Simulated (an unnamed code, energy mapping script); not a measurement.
# VOF2 monolayer: energy mapping under LDA+U (1.28 eV)

Wanted: the magnetic order of VOF2 monolayer, its couplings and an estimate of its ordering temperature, by LDA+U (1.28 eV).

Calculated with the unnamed code; LDA with U = 1.28 eV on V d, ortho-atomic projectors; plane waves, U on orthogonalised atomic orbitals unless named otherwise, collinear spin, no spin–orbit coupling.

## 1. The starting structure

The cell holds 4 atoms: 1 V, 1 O and 2 F. Cell: a = 3.103 Å, b = 3.633 Å, c = 17.510 Å, α = 90.0°, β = 90.0°, γ = 90.0°. It derives from VOF2. one layer cut from the bulk crystal, unrelaxed, 15 A of vacuum. Vacuum lies along c.

The cell comes from a database of computed structures, and need not be the one that the compound takes in experiment.

A Hubbard U penalises fractional filling of the shell. It raises the cost of virtual hops to the neighbours, so couplings that rest on such hops usually weaken.

## 2. A run to fix the orbital filling

A corrected shell can settle in several orbital fillings. One parallel run, with an occupation width a fifth wider than the orders use, therefore is to supply the occupation matrices. All orders start from them.

Contents of input.yaml:

```yaml
crystal:
  lattice:
    - [3.102883, 0.0, 0.0]
    - [0.0, 3.633212, 0.0]
    - [0.0, 0.0, 17.509763]
  atoms:
    - { symbol: V, position: [0.519878, 0.5, 0.5], spin: 2.0 }
    - { symbol: O, position: [0.519878, 0.0, 0.5] }
    - { symbol: F, position: [0.019878, 0.5, 0.571668] }
    - { symbol: F, position: [0.019878, 0.5, 0.428332] }
magnetization:
  spin_polarized: true
kpoints:
  mp_grid: { grid: [7, 6, 1] }
hamiltonian:
  xc: lda
  hubbard:
    sites: [{ species: V, l: d, u_eff: 1.28 }]
    projectors: ortho-atomic
scf:
  occupations: { method: fermi_dirac, width: 0.06 }
output:
  eigenvalues: true
```

Command:

```console
$ dft run input.yaml --threads 4 --pin off --max-ram 8192MiB --backend cpu --events-out ev --progress --plain --runs-dir out
```

Numbers of over 12 decimals in the logs are rounded to 6 here.

Log:

```text
Engine: dft, aarch64-unknown-linux-gnu
Pseudopotentials: kind: paw
Pseudopotential: V, paw, valence charge 13, recommended cutoff 420 eV (normal), V.paw
Pseudopotential: O, paw, valence charge 6, recommended cutoff 420 eV (normal), O.paw
Pseudopotential: F, paw, valence charge 7, recommended cutoff 420 eV (normal), F.paw
Functional definition: SPW92
  exchange = slater_x
  correlation = pw_c
Crystal: 4 atoms, lattice volume = 197.395 Å³
Basis set: ecut = 420 eV, 3793 PW (Γ)
Bands: 22, of which v1, the nominal top of the filled ones, is band 17 counted from 1 (16 counted from 0)
Symmetry: 8 space group operations
Space group: Pmmm (ITA 47), of the structure as read, at distance tolerance 5.8e-5 Å
Magnetic group: BNS 47.249 (UNI 347), of the structure as read, at distance tolerance 5.8e-5 Å
k-points: 16 of 42
Non-local potential: V, projectors of the file, l = 0: 3, l = 1: 2, l = 2: 3, l = 3: 1
Non-local potential: O, projectors of the file, l = 0: 2, l = 1: 2, l = 2: 1
Non-local potential: F, projectors of the file, l = 0: 2, l = 1: 2, l = 2: 1
PAW form: soft (Blöchl's): semilocal exchange-correlation on the pseudo side does not see the compensation charge
PAW frozen core: V, regenerated for the run's functional, and the local potential with it (the file was generated under x = pbe(κ = 0.804, μ = 0.219515), c = pbe(β = 0.066725))
PAW frozen core: O, regenerated for the run's functional, and the local potential with it (the file was generated under x = pbe(κ = 0.804, μ = 0.219515), c = pbe(β = 0.066725))
PAW frozen core: F, regenerated for the run's functional, and the local potential with it (the file was generated under x = pbe(κ = 0.804, μ = 0.219515), c = pbe(β = 0.066725))
PAW one-centre angular grid: V, 590 points (default); XC on 64 Gauss nodes
PAW one-centre angular grid: O, 110 points (default); XC on 64 Gauss nodes
PAW one-centre angular grid: F, 110 points (default); XC on 64 Gauss nodes
Initial density: superposition of atomic densities (neutral atoms: chi_scale 0, normalization atom)
Starting moments: Σ|m| = 2 μB on 1 of 4 sites
Initial wavefunctions: pseudopotential atomic-orbital guess
Functional: x = slater, c = lda
SCF iter   1: F=—  HF=-5007.363446 eV  |F-HF|=—  |Δ(HF+E_count)|=         —  Δρ=6.04e-2 (↑6.04e-2 ↓3.94e-2)  dr2=1.76e1  dr2_m=9.35e-1  M=1.000 μB ∫|m|=1.168 μB  β_m=0.30  ethr=3.10e-3  ⟨swp⟩=6.6  Hψ=3396  notcnv=0
preconditioner: auto → none  [metal: Δε(μ)=0.005 eV  Ē_g=11.384 eV  σ=0.060 eV  W_gap=0.02  n_scr=22 (ndim 8)  ℏωp=12.1 eV  f_vac=0.715  D(μ)=3.81/eV (n_scr^D=16)  sad-step TF]
[...]
SCF iter  16: F=—  HF=-5003.938124 eV  |F-HF|=—  |Δ(HF+E_count)|=   1.02e-6  Δρ=2.69e-5 (↑2.69e-5 ↓2.15e-5)  dr2=5.77e-7  dr2_m=7.48e-7  M=1.000 μB ∫|m|=1.284 μB  β_m=0.68  ethr=4.39e-8  ⟨swp⟩=2.0  Hψ=1176  notcnv=0  defer=17
iter 17 did not close the SCF: its close was put off for the exchange–correlation potential of the local minority spin (scf_convergence_deferred on its scf_iter line)
SCF iter  17: F=-5003.938124 eV  HF=-5003.938124 eV  |F-HF|=1.47e-8  |Δ(HF+E_count)|=   1.21e-7  Δρ=9.24e-6 (↑9.24e-6 ↓6.92e-6)  dr2=5.14e-8  dr2_m=9.30e-8  M=1.000 μB ∫|m|=1.284 μB  β_m=0.71  ethr=3.03e-10  ⟨swp⟩=6.5  Hψ=3004  notcnv=0
iter 18 did not close the SCF: its close was put off for a magnetic moment that had not settled (scf_convergence_deferred on its scf_iter line)
SCF iter  18: F=-5003.938124 eV  HF=-5003.938124 eV  |F-HF|=5.76e-10  |Δ(HF+E_count)|=   4.85e-8  Δρ=2.21e-6 (↑2.21e-6 ↓1.81e-6)  dr2=3.28e-9  dr2_m=6.12e-9  M=1.000 μB ∫|m|=1.284 μB  β_m=0.82  ethr=1.56e-10  ⟨swp⟩=1.0  Hψ=2100  notcnv=0
SCF iter  19: F=-5003.938124 eV  HF=-5003.938124 eV  |F-HF|=3.00e-11  |Δ(HF+E_count)|=   3.29e-9  Δρ=3.94e-7 (↑3.94e-7 ↓2.25e-7)  dr2=1.28e-10  dr2_m=1.31e-10  M=1.000 μB ∫|m|=1.284 μB  ethr=9.94e-12  ⟨swp⟩=1.0  Hψ=2031  notcnv=0
SCF 1 converged in 19 iterations: F = -5003.938124 eV  dr2 = 1.28e-10
[...]
SCF converged after 19 iterations
Magnetization: 1.0000 μB (17.0000 up, 16.0000 down)
Absolute magnetization: 1.2853 μB (∫|ρ↑−ρ↓|, with the PAW one-centre terms)
Spin contamination: 0.0167 ħ² per cell (⟨S²⟩ above its minimum at these occupations)
Per-site moments (μB) at R_I (Å): [(0.819699, 0.749349975), (-0.108706, 0.749349975), (0.00357728, 0.823113), (0.00357728, 0.823113)]
Free energy (F): -5003.938124 eV
Harris-Foulkes:  -5003.938124 eV  (|F-HF|=3.00e-11)
Internal energy: -5003.928567 eV  (E = F + TS)
E sigma→0 (E₀):  -5003.933346 eV
Entropy (-TS):   -0.009558 eV (-2.389 meV/atom)
Fermi energy:    -4.552748 eV
--- Per-component energies (eV) ---
  E_band       = -708.602052
  E_kinetic    = 911.334707
  E_local      = -20039.666215  (includes V_loc(G=0)·N_el)
  E_nonlocal   = 155.255246
  E_hartree    = 9540.678550
  E_xc         = -354.098243
  E_vxc        = -455.164141  (∫ρ·V_xc dr)
  E_hubbard    = 1.044472  (on-site DFT+U / exact-exchange correction)
  E_vhub       = 0.075451  (the Hubbard potential's part of the band-sum identity)
  E_paw        = -1579.015542  (= ΣΔE_a)
  E_vpaw       = -361.801100  (= ΣTr[D̂ρ^β])
  E_aug_tail   = 0.006747  (compensation charges beyond the density's cutoff)
  E_ewald      = 6359.862139
  E_core_change = 0.669575  (= ΣΔE_core)
  E_smearing   = -0.009558  (= −TS)
  E_closure    = 0.000000  (closes the sum)
  Σ components = -5003.938124   (vs F -5003.938124, Δ=0.00e0)
--- Band table (eV; the first three rows and the last of 32) ---
  k-point 0 ↑: bands = [... 13 lower, -6.7238, -6.5230, -5.7439, -4.9449, -4.4046, -3.8936, -2.2684, -1.3568, ... 1 higher]
  k-point 1 ↑: bands = [... 13 lower, -7.4667, -6.5313, -6.4405, -4.8682, -3.5580, -3.4724, -1.4798, -1.3558, ... 1 higher]
  k-point 2 ↑: bands = [... 13 lower, -7.9471, -7.2061, -6.4228, -4.8224, -2.5730, -2.4849, -1.3531, -0.4718, ... 1 higher]
  k-point 15 ↓: bands = [... 13 lower, -8.3829, -7.6472, -6.4910, -2.0736, -1.6385, -1.5122, -1.3801, 1.3446, ... 1 higher]
Occupation matrices written to <dir>
```

Run time: 5 s. Hardware: 4 threads of Arm Neoverse V1, shared host; peak memory 0.53 GiB; 16 s of CPU time.

Numbers from this step:

```yaml
final_state: ferromagnetic
electrons_in_the_corrected_shells: 3.146 e
largest_moment: 0.82 μB
```

## 3. Order 1: parallel, cell A of 8 atoms

The parallel order is the zero of energy for this cell and mesh.

Contents of input.yaml:

```yaml
crystal:
  lattice:
    - [6.205766, 0.0, 0.0]
    - [0.0, 3.633212, 0.0]
    - [0.0, 0.0, 17.509763]
  atoms:
    - { symbol: V, position: [0.259939, 0.5, 0.5], spin: 2.0 }
    - { symbol: V, position: [0.759939, 0.5, 0.5], spin: 2.0 }
    - { symbol: O, position: [0.259939, 0.0, 0.5] }
    - { symbol: O, position: [0.759939, 0.0, 0.5] }
    - { symbol: F, position: [0.009939, 0.5, 0.571668] }
    - { symbol: F, position: [0.509939, 0.5, 0.571668] }
    - { symbol: F, position: [0.009939, 0.5, 0.428332] }
    - { symbol: F, position: [0.509939, 0.5, 0.428332] }
magnetization:
  spin_polarized: true
kpoints:
  mp_grid: { grid: [4, 6, 1] }
hamiltonian:
  xc: lda
  hubbard:
    sites:
      - { species: V, l: d, u_eff: 1.28 }
      - { site: 0, l: d, u_eff: 1.28, starting_ns: [{ spin: up, occupation_matrix: v1_major }, { spin: down, occupation_matrix: v1_minor }] }
      - { site: 1, l: d, u_eff: 1.28, starting_ns: [{ spin: up, occupation_matrix: v1_major }, { spin: down, occupation_matrix: v1_minor }] }
    projectors: ortho-atomic
    occupation_matrices:
      v1_major:
        matrix:
          - [0.864, 0.0, 0.0, -0.231, 0.0]
          - [0.0, 0.231, 0.0, 0.0, 0.0]
          - [0.0, 0.0, 0.294, 0.0, 0.0]
          - [-0.231, 0.0, 0.0, 0.452, 0.0]
          - [0.0, 0.0, 0.0, 0.0, 0.287]
      v1_minor:
        matrix:
          - [0.115, 0.0, 0.0, 0.086, 0.0]
          - [0.0, 0.206, 0.0, 0.0, 0.0]
          - [0.0, 0.0, 0.207, 0.0, 0.0]
          - [0.086, 0.0, 0.0, 0.269, 0.0]
          - [0.0, 0.0, 0.0, 0.0, 0.222]
scf:
  occupations: { method: fermi_dirac, width: 0.05 }
output:
  eigenvalues: true
```

Log:

```text
[...]
Crystal: 8 atoms, lattice volume = 394.790 Å³
Basis set: ecut = 420 eV, 7659 PW (Γ)
Bands: 43, of which v1, the nominal top of the filled ones, is band 33 counted from 1 (32 counted from 0)
Symmetry: 16 space group operations
[...]
k-points: 12 of 24
[...]
Starting moments: Σ|m| = 4 μB on 2 of 8 sites
[...]
SCF iter   1: F=—  HF=-10014.954402 eV  |F-HF|=—  |Δ(HF+E_count)|=         —  Δρ=6.29e-2 (↑6.29e-2 ↓3.90e-2)  dr2=3.41e1  dr2_m=2.21e0  M=2.000 μB ∫|m|=2.289 μB  β_m=0.30  ethr=3.10e-3  ⟨swp⟩=6.9  Hψ=4091  notcnv=0  defer=1
[...]
SCF iter  16: F=-10007.873838 eV  HF=-10007.873838 eV  |F-HF|=8.37e-11  |Δ(HF+E_count)|=   2.15e-9  Δρ=4.80e-7 (↑4.70e-7 ↓4.80e-7)  dr2=2.77e-10  dr2_m=7.16e-10  M=2.000 μB ∫|m|=2.557 μB  ethr=1.93e-11  ⟨swp⟩=1.0  Hψ=2724  notcnv=0
SCF 1 converged in 16 iterations: F = -10007.873838 eV  dr2 = 2.77e-10
[...]
SCF converged after 16 iterations
Magnetization: 2.0000 μB (34.0000 up, 32.0000 down)
Absolute magnetization: 2.5604 μB (∫|ρ↑−ρ↓|, with the PAW one-centre terms)
[...]
Per-site moments (μB) at R_I (Å): [(0.817607, 0.749349975), (0.817607, 0.749349975), (-0.106958, 0.749349975), (-0.106958, 0.749349975), (0.00419157, 0.823113), (0.00419157, 0.823113), (0.00419157, 0.823113), (0.00419157, 0.823113)]
Free energy (F): -10007.873838 eV
[...]
Internal energy: -10007.862623 eV  (E = F + TS)
E sigma→0 (E₀):  -10007.868231 eV
Entropy (-TS):   -0.011215 eV (-1.402 meV/atom)
Fermi energy:    -4.570067 eV
[...]
--- Specified on-site occupations, and those of the state reported ---
  electrons in the specified blocks: 6.2940 specified, 6.2900 found
  site 0 (l=d) ↑: largest change of an orbital's occupation 0.0081; electrons 2.1280 specified, 2.1256 found; spectral distance 0.0111
[...]
site 0 (l=d) ↓: largest change of an orbital's occupation 0.0005; electrons 1.0190 specified, 1.0194 found; spectral distance 0.0007
[...]
--- Band table (eV; the first three rows and the last of 24) ---
  k-point 0 ↑: bands = [... 29 lower, -6.5280, -6.1314, -5.7494, -4.9551, -4.9423, -4.5806, -4.4064, -3.9332, ... 6 higher]
  k-point 1 ↑: bands = [... 29 lower, -6.6498, -6.5353, -6.4450, -4.9352, -4.8777, -3.7203, -3.5617, -3.5609, ... 6 higher]
  k-point 2 ↑: bands = [... 29 lower, -7.2103, -6.4534, -6.4250, -4.9239, -4.8317, -2.7160, -2.5889, -2.5697, ... 6 higher]
  k-point 11 ↓: bands = [... 29 lower, -6.8884, -6.7600, -6.7600, -2.0999, -2.0999, -1.6003, -1.6003, -1.5015, ... 6 higher]
Occupation matrices written to <dir>
```

The job ended after 13 s (4 threads; peak memory 0.94 GiB; 48 s of CPU time).

Spin moment in the sphere by atom:

```csv
atom,spin moment in the sphere (μB)
V1,0.818
V2,0.818
O3,-0.107
O4,-0.107
F5,0.004
F6,0.004
F7,0.004
F8,0.004
```

The run ends ferromagnetic.

## 4. Order 2: compensated +−, cell A of 8 atoms

This order reverses 2 of the 2 neighbours at 3.10 Å, 0 of the 2 neighbours at 3.63 Å and 4 of the 4 neighbours at 4.78 Å, counted for an average magnetic atom.

input.yaml, as its differences from that of step 3:

```diff
@@ -7,3 +7,3 @@
     - { symbol: V, position: [0.259939, 0.5, 0.5], spin: 2.0 }
-    - { symbol: V, position: [0.759939, 0.5, 0.5], spin: 2.0 }
+    - { symbol: V, position: [0.759939, 0.5, 0.5], spin: -2.0 }
     - { symbol: O, position: [0.259939, 0.0, 0.5] }
@@ -24,3 +24,3 @@
       - { site: 0, l: d, u_eff: 1.28, starting_ns: [{ spin: up, occupation_matrix: v1_major }, { spin: down, occupation_matrix: v1_minor }] }
-      - { site: 1, l: d, u_eff: 1.28, starting_ns: [{ spin: up, occupation_matrix: v1_major }, { spin: down, occupation_matrix: v1_minor }] }
+      - { site: 1, l: d, u_eff: 1.28, starting_ns: [{ spin: up, occupation_matrix: v1_minor }, { spin: down, occupation_matrix: v1_major }] }
     projectors: ortho-atomic
```

Log:

```text
[...]
Crystal: 8 atoms, lattice volume = 394.790 Å³
Basis set: ecut = 420 eV, 7659 PW (Γ)
Bands: 43, of which v1, the nominal top of the filled ones, is band 33 counted from 1 (32 counted from 0)
Symmetry: 8 space group operations
[...]
k-points: 12 of 24
[...]
Starting moments: Σ|m| = 4 μB on 2 of 8 sites
Starting magnetic order: antiferromagnet; a translation exchanges its spin sublattices: spin-degenerate at every k-point
[...]
the translation (0.5, 0, 0) carries every atom to within crystal.symmetry.tolerance of an atom of its element with the starting moment reversed, but both spin channels are solved: the dense FFT box has an odd point count along it
SCF iter   1: F=—  HF=-10014.952209 eV  |F-HF|=—  |Δ(HF+E_count)|=         —  Δρ=5.27e-2 (↑5.27e-2 ↓5.27e-2)  dr2=3.43e1  dr2_m=2.28e0  M=0.000 μB ∫|m|=2.262 μB  β_m=0.30  ethr=3.10e-3  ⟨swp⟩=6.7  Hψ=4050  notcnv=0
[...]
spin=Collinear: Resta preconditioning applied to the charge; magnetization (m = ρ↑ − ρ↓) channel mixes plain (no charge-response kernel on spin).
SCF iter   2: F=—  HF=-10008.018461 eV  |F-HF|=—  |Δ(HF+E_count)|=    6.93e0  Δρ=2.06e-2 (↑2.06e-2 ↓2.06e-2)  dr2=2.34e0  dr2_m=6.44e-1  M=0.000 μB ∫|m|=2.926 μB  β_m=0.30  ethr=3.10e-3  ⟨swp⟩=3.7  Hψ=2896  notcnv=0  defer=24
[...]
SCF iter  21: F=-10007.855470 eV  HF=-10007.855470 eV  |F-HF|=1.33e-10  |Δ(HF+E_count)|=   1.02e-8  Δρ=1.06e-7 (↑8.37e-8 ↓1.06e-7)  dr2=1.25e-10  dr2_m=7.25e-12  M=-0.000 μB ∫|m|=2.506 μB  ethr=1.00e-12  ⟨swp⟩=1.0  Hψ=3274  notcnv=0
SCF 1 converged in 21 iterations: F = -10007.855470 eV  dr2 = 1.25e-10
[...]
SCF converged after 21 iterations
an eigenvalue changed by more than its tolerance at an iteration that met the thresholds in force, so the SCF went on 3 times, its first undamped step at iteration 19: the last check found none over its tolerance
Magnetization: -0.0000 μB (33.0000 up, 33.0000 down)
Absolute magnetization: 2.5105 μB (∫|ρ↑−ρ↓|, with the PAW one-centre terms)
[...]
Per-site moments (μB) at R_I (Å): [(0.798132, 0.749349975), (-0.798131, 0.749349975), (-0.098029, 0.749349975), (0.098028, 0.749349975), (-8.451364533417069e-8, 0.823113), (-8.451364546666729e-8, 0.823113), (-8.45136454409571e-8, 0.823113), (-8.451364539789474e-8, 0.823113)]
Free energy (F): -10007.855470 eV
[...]
Internal energy: -10007.851923 eV  (E = F + TS)
E sigma→0 (E₀):  -10007.853696 eV
Entropy (-TS):   -0.003547 eV (-0.443 meV/atom)
Fermi energy:    -4.497606 eV
[...]
--- Specified on-site occupations, and those of the state reported ---
  electrons in the specified blocks: 6.2940 specified, 6.2840 found
[...]
--- Band table (eV; the first three rows and the last of 24) ---
  k-point 0 ↑: bands = [... 29 lower, -6.5773, -6.2209, -5.8537, -4.9367, -4.3402, -4.2288, -3.4090, -3.3489, ... 6 higher]
  k-point 1 ↑: bands = [... 29 lower, -6.7248, -6.5938, -6.4477, -4.9025, -3.6184, -3.5751, -2.9518, -2.9070, ... 6 higher]
  k-point 2 ↑: bands = [... 29 lower, -7.1830, -6.4913, -6.4530, -4.8769, -2.6300, -2.5774, -2.2560, -2.0359, ... 6 higher]
  k-point 11 ↓: bands = [... 29 lower, -6.8939, -6.7684, -6.7661, -4.7288, -2.1885, -2.1087, -2.1027, -1.8475, ... 6 higher]
Occupation matrices written to <dir>
```

Run time: 19 s. Hardware: 4 threads; peak memory 0.96 GiB; 68 s of CPU time.

Spin moment in the sphere by atom:

```
atom  spin moment in the sphere (μB)
  V1                           0.798
  V2                          -0.798
  O3                          -0.098
  O4                           0.098
  F5                           0.000
  F6                           0.000
  F7                           0.000
  F8                           0.000
```

The run ends antiferromagnetic, 7.27 meV a magnetic atom above the parallel order of its cell (energies taken at zero occupation width, not the printed F).

## 5. Run 3 (parallel; cell B, 8 atoms)

The parallel order again, as the reference for this cell.

This run holds the same structure in another cell (a 6.206 → 4.778 Å, b 3.633 → 7.266 Å, γ 90.0 → 40.5°).

Contents of input.yaml:

```yaml
crystal:
  lattice:
    - [3.102883, 3.633212, 0.0]
    - [0.0, 7.266424, 0.0]
    - [0.0, 0.0, 17.509763]
  atoms:
    - { symbol: V, position: [0.519878, 0.990061, 0.5], spin: 2.0 }
    - { symbol: V, position: [0.519878, 0.490061, 0.5], spin: 2.0 }
    - { symbol: O, position: [0.519878, 0.740061, 0.5] }
    - { symbol: O, position: [0.519878, 0.240061, 0.5] }
    - { symbol: F, position: [0.019878, 0.240061, 0.571668] }
    - { symbol: F, position: [0.019878, 0.740061, 0.571668] }
    - { symbol: F, position: [0.019878, 0.240061, 0.428332] }
    - { symbol: F, position: [0.019878, 0.740061, 0.428332] }
magnetization:
  spin_polarized: true
kpoints:
  mp_grid: { grid: [7, 7, 1] }
hamiltonian:
  xc: lda
  hubbard:
    sites:
      - { species: V, l: d, u_eff: 1.28 }
      - { site: 0, l: d, u_eff: 1.28, starting_ns: [{ spin: up, occupation_matrix: v1_major }, { spin: down, occupation_matrix: v1_minor }] }
      - { site: 1, l: d, u_eff: 1.28, starting_ns: [{ spin: up, occupation_matrix: v1_major }, { spin: down, occupation_matrix: v1_minor }] }
    projectors: ortho-atomic
    occupation_matrices:
      v1_major:
        matrix:
          - [0.864, 0.0, 0.0, -0.231, 0.0]
          - [0.0, 0.231, 0.0, 0.0, 0.0]
          - [0.0, 0.0, 0.294, 0.0, 0.0]
          - [-0.231, 0.0, 0.0, 0.452, 0.0]
          - [0.0, 0.0, 0.0, 0.0, 0.287]
      v1_minor:
        matrix:
          - [0.115, 0.0, 0.0, 0.086, 0.0]
          - [0.0, 0.206, 0.0, 0.0, 0.0]
          - [0.0, 0.0, 0.207, 0.0, 0.0]
          - [0.086, 0.0, 0.0, 0.269, 0.0]
          - [0.0, 0.0, 0.0, 0.0, 0.222]
scf:
  occupations: { method: fermi_dirac, width: 0.05 }
output:
  eigenvalues: true
```

Log:

```text
[...]
Crystal: 8 atoms, lattice volume = 394.790 Å³
Basis set: ecut = 420 eV, 7665 PW (Γ)
Bands: 43, of which v1, the nominal top of the filled ones, is band 33 counted from 1 (32 counted from 0)
Symmetry: 16 space group operations
[...]
k-points: 16 of 49
[...]
Starting moments: Σ|m| = 4 μB on 2 of 8 sites
[...]
k-point 1 ↑: bands = [... 29 lower, -6.6631, -6.4564, -6.0062, -4.8903, -4.8890, -4.1786, -3.8262, -2.3459, ... 6 higher]
  k-point 2 ↑: bands = [... 29 lower, -6.5631, -6.5242, -6.3748, -4.8138, -4.7816, -3.7546, -3.6405, -2.5855, ... 6 higher]
  k-point 15 ↓: bands = [... 29 lower, -6.9891, -6.4486, -6.4361, -3.5940, -3.1902, -2.3254, -2.1416, -1.5937, ... 6 higher]
Occupation matrices written to <dir>
[key lines of the parts left out:]
SCF converged after 18 iterations
Magnetization: 2.0000 μB (34.0000 up, 32.0000 down)
Free energy (F): -10007.875842 eV
Fermi energy:    -4.548042 eV
```

The job ended after 18 s (4 threads; peak memory 1.1 GiB).

The run ends ferromagnetic. For each magnetic atom its energy differs from the parallel run of the first cell by -2.00 meV, an error that one common reference would have brought in.

(Part 1 of 2 ends here.)

[Logs and program files are shortened in this print: banners, set-up blocks, solver, clock and traceback lines can be left out without a mark of their own.]

[Logs are printed without paths, hosts, clocks, repeated set-up lines and the standing remarks that a program may print on its own settings, such as how far it seeks lower states.]

[Hosts, paths, dates, database ids (printed as entryN), source tags and the programs' standing remarks are cut or masked in the printed files.]

[Where a cell is said to come from a database of computed structures, the database is the Materials Project.]
